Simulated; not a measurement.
# Photoemission of amorphous Al2O3, part 6 of 6

How wide do site differences make the core lines of amorphous Al2O3?

DFT, r2SCAN, plane-wave PAW, default files, scalar-relativistic.

So far. Step 7 (Valence states): The largest force component on a free atom is 0.043 eV/Å, a little over the usual target of 0.03 eV/Å.

## 8. Core holes

XPS shifts tell sites apart. Each chosen atom gets a core hole in a self-consistent pass of its own.

input.yaml reads:

```yaml
crystal:
  lattice:
    - [6.8943445962, 0.0, 0.0]
    - [0.0, 6.8943445962, 0.0]
    - [0.0, 0.0, 6.8943445962]
  atoms:
    - { symbol: Al_h, position: [0.9327082207, 0.7731303448, 0.4103944034] }
    - { symbol: Al_h, position: [0.3180881361, 0.2401692718, 0.1107768886] }
    - { symbol: Al_h, position: [1.1646174012, 0.8694807919, 0.1254917296] }
    - { symbol: Al, position: [0.5259852971, 1.1884411888, 0.7056391433] }
    - { symbol: Al, position: [0.8622473178, 0.2904147356, 0.4705767205] }
    - { symbol: Al, position: [0.402195097, 0.5594895993, 0.901097107] }
    - { symbol: Al, position: [0.7492704252, 0.615130686, 0.1496028073] }
    - { symbol: Al, position: [0.9848082048, 0.5716890181, 0.8124013668] }
    - { symbol: Al, position: [0.403359679, 0.6227888757, 0.4108825878] }
    - { symbol: Al, position: [0.9148861321, 0.2062390445, -0.098746035] }
    - { symbol: Al, position: [0.6327733454, 0.8160534178, 0.7428799217] }
    - { symbol: Al, position: [0.5892970052, 0.0072230073, 0.3742377845] }
    - { symbol: O_h, position: [0.8570898984, 0.0381249091, 0.4142780416] }
    - { symbol: O_h, position: [0.0039659183, 0.3353254871, 0.6861107638] }
    - { symbol: O_h, position: [0.1940013231, 0.7683778121, 0.3713560856] }
    - { symbol: O, position: [0.3831942346, 0.4650532622, 0.2027417693] }
    - { symbol: O, position: [0.9179307583, 0.8039922472, 0.1390838438] }
    - { symbol: O, position: [0.4654799657, 0.5969633658, 0.6551131793] }
    - { symbol: O, position: [0.5861795076, 0.7135856505, -0.0282771874] }
    - { symbol: O, position: [0.8687298474, 0.7375040855, 0.6650214938] }
    - { symbol: O, position: [0.6229792439, 0.7458007819, 0.3465537457] }
    - { symbol: O, position: [0.6018424931, 0.2738770457, 0.4796101598] }
    - { symbol: O, position: [0.1859508845, 0.6879384689, -0.0765573405] }
    - { symbol: O, position: [0.896220655, 0.501955971, 0.3437224241] }
    - { symbol: O, position: [0.7175695748, 1.0706491592, 0.8349734718] }
    - { symbol: O, position: [1.0979067682, 1.1212230144, 0.0511741645] }
    - { symbol: O, position: [0.4114153156, 0.0251346789, 0.1904343444] }
    - { symbol: O, position: [0.4669927714, 0.9636587349, 0.6068438975] }
    - { symbol: O, position: [0.386234932, 0.3055778779, -0.1254811325] }
    - { symbol: O, position: [0.8358569303, 0.4381722783, -0.0221061092] }
kpoints:
  mp_grid: { grid: [2, 2, 2] }
scf:
  occupations: { method: fermi_dirac, width: 0.03 }
  n_extra_bands: 23
hamiltonian:
  xc: r2scan
  pseudopotentials: { kind: paw }
output:
  forces: true
  core_levels:
    shells: { Al_h: "2p", O_h: "1s" }
    counted_from: conduction_bottom
    add_spin: false
```

On the command line:

```console
dft run input.yaml --threads 8 --pin off --max-ram 40960MiB --backend cuda --events-out ev --progress --plain --runs-dir out
```

Numbers of over 12 decimals in the logs are rounded to 6 here.

What it wrote:

```text
[...]
Crystal: 30 atoms, lattice volume = 327.702 Å³
Basis set: ecut = 500 eV, 8385 PW (Γ), exchange–correlation on 216×216×216 points (64 copies of the dense FFT grid, shifted against one another)
Bands: 95, of which v1, the nominal top of the filled ones, is band 72 counted from 1 (71 counted from 0)
Symmetry: 1 space group operations
[...]
k-points: 8
[...]
SCF iter   1: F=—  HF=-16762.480532 eV  |F-HF|=—  |Δ(HF+E_count)|=         —  Δρ=8.23e-3  dr2=2.46e-1  dr2_τ=2.04e0  ethr=1.77e-3  ⟨swp⟩=6.1  Hψ=3420  notcnv=0  defer=72
[...]
SCF iter   8: F=-16763.658470 eV  HF=-16763.658470 eV  |F-HF|=2.73e-8  |Δ(HF+E_count)|=   1.26e-7  Δρ=3.10e-6  dr2=5.37e-8  dr2_τ=2.39e-9  ethr=6.94e-11  ⟨swp⟩=13.5  Hψ=4631  notcnv=0
SCF 1 converged in 8 iterations: F = -16763.658470 eV  dr2 = 5.37e-8
[...]
NSCF: frozen V_eff on 8 k-points
the band table was solved once the SCF had ended and its energy, with any forces and stress, was formed, with the checks that follow a solve (3137 applications of the Hamiltonian). They found nothing against the state; the energy, forces and stress were not computed again (output.eigenvalues in the input reference)
── core hole 1/6: 2p of Al_h 0 ──
[...]
SCF converged after 8 iterations
[...]
--- Core levels from the conduction bottom, as differences alone (as output.core_levels.counted_from types it; a hole's nearest image at 6.9 Å) ---
  the holes have no spin, as output.core_levels.add_spin types it
  atom         alike  shell      binding/eV   shift/eV difference/eV images/eV   SCF
  Al_h 0           1     2p               –     +0.000        77.875         –    11
  Al_h 1           1     2p               –     -0.586        77.289         –    11
  Al_h 2           1     2p               –     -0.076        77.799         –    14
  O_h 12           1     1s               –     +0.000       532.682         –    11
  O_h 13           1     1s               –     +0.768       533.449         –    11
  O_h 14           1     1s               –     +0.253       532.934         –    11
  the dataset of Al_h with a 2p hole: scattering error 0.001 eV (0.004 eV in the local channel); free atom: scalar-relativistic, large and small components
  the two lines of Al_h's 2p: 2p1/2 +0.276 eV and 2p3/2 -0.138 eV off its levels, 1 : 2 in strength
  the dataset of O_h with a 1s hole: scattering error 0.001 eV (0.001 eV in the local channel); free atom: scalar-relativistic, large and small components
```

Run time: 8.2 s. Hardware: 1 × NVIDIA GB200 with 8 threads of Arm Neoverse V2, shared host; peak memory 1.4 GiB; 29 s of CPU time.

Levels are total-energy differences with one electron taken from the core. The electron stays in the lowest empty state, so these are excitation energies, not binding energies. The hole's nearest image is 6.9 Å away, and the holes carry no spin, so absolute levels are rough.

```csv
atom,region,shell,level (eV),shift (eV),"potential at nucleus, shift (V)",j lines (eV),doubts
Al1,-,2p,77.87,+0.08,-0.48,78.15 / 77.74,-
Al2,-,2p,77.29,-0.51,-1.15,77.56 / 77.15,-
Al3,-,2p,77.80,+0.00,+0.00,78.08 / 77.66,-
O13,-,1s,532.68,-0.25,+0.08,-,-
O14,-,1s,533.45,+0.51,+0.96,-,-
O15,-,1s,532.93,+0.00,+0.00,-,-
```

Levels of p, d and f shells are means over their two j lines, weighted by degeneracy; the splitting comes from the atom's own solve. Shifts count from the last listed atom of each element. With the electron kept in the cell, its attraction to the hole differs by site and enters these shifts. A higher potential at the nucleus binds core electrons more tightly, so that column is a rough initial-state shift.

The Al 2p lines of the listed atoms alone (other atoms of the cell aren't counted), as Gaussians 0.3 eV wide, no depth weighting. Table of intensity by Al 2p level; read off at these points:

```csv
Al 2p level (eV),intensity (%)
76.60,0.00408
76.70,0.0883
76.80,1.03
76.90,6.53
77.00,22.3
77.10,41.4
77.16,44.8
77.20,41.9
77.30,26.0
77.40,23.2
77.50,49.0
77.60,86.8
77.68,99.9
77.70,98.7
77.80,70.9
77.90,40.0
78.00,36.6
78.10,43.5
78.20,34.7
78.30,16.1
78.40,4.21
78.50,0.618
78.60,0.0503
78.70,0.00226
```

The O 1s lines of the listed atoms alone (other atoms of the cell aren't counted), as Gaussians 0.3 eV wide, no depth weighting. The intensity by O 1s level; read off at these points:

```csv
O 1s level (eV),intensity (%)
532.10,0.00252
532.20,0.0660
532.30,0.924
532.40,7.16
532.50,29.9
532.60,69.2
532.70,95.9
532.80,100.0
532.90,97.6
533.00,75.2
533.10,37.4
533.20,21.4
533.30,42.6
533.40,75.9
533.45,81.7
533.50,75.4
533.60,40.6
533.70,11.8
533.80,1.85
533.90,0.159
534.00,0.00730
```

At this level the gap is 3.84 eV on the k-mesh of the self-consistent run, which can miss the band edges.

## 9. Outcome

| Quantity | Value |
| --- | --- |
| strongest listed peak within 13 eV of the zero, at 1486.7 eV | 4.8 eV binding, led by O 2p |
| strongest listed peak within 13 eV of the zero, at 21.2 eV | 2.1 eV binding, mostly O 2p |
| spread of the Al level over the listed sites | 0.59 eV |
| spread of the O level over the listed sites | 0.77 eV |

Over the listed sites the core levels spread as follows: Al 0.59 eV and O 0.77 eV. Among the sites run, the most bound Al 2p level is that of Al1, bonded to 6 O; the least bound, 0.59 eV shallower, that of Al2, bonded to 4 O. That is the order that electronegative neighbours give as a rule, though screening of the hole enters too. Among the sites run, the most bound O 1s level is that of O14, bonded to 3 Al; the least bound, 0.77 eV shallower, that of O13, bonded to 3 Al. These are excitation energies with the electron kept in the cell, so its attraction to the hole, which differs by site, enters the order. At 21.2 eV the valence spectrum has its highest listed peak within 10.8 eV at 2.1 eV (O 2p). At 1486.7 eV the valence spectrum has its highest listed peaks within 13 eV at 2.4 eV (O 2p), 3.1 eV (O 2p), 4.8 eV (mixed, O 2p leading) and 6.0 eV (mixed, Al 3s leading), and the deeper O 2s line at 18.6 eV is higher still. The shell named is the one with most of the intensity, cross sections included, not always the one with most states there. The spectra rest on a 2×2×2 mesh, so closely spaced maxima can be ripples of the mesh. The dynamics last under a picosecond in a cell of a few dozen atoms, so the model holds more coordination defects than a real glass, and only a few sites got holes.

[Logs are printed without paths, hosts, clocks, repeated set-up lines and the standing remarks that a program may print on its own settings, such as how far it seeks lower states.]

[Hosts, paths, dates, database ids (printed as entryN), source tags and the programs' standing remarks are cut or masked in the printed files.]

[Maps of the electrostatic potential energy from the program leave out the sawtooth potential of an applied field or a dipole correction, so their vacuum need not be flat; work functions include it.]
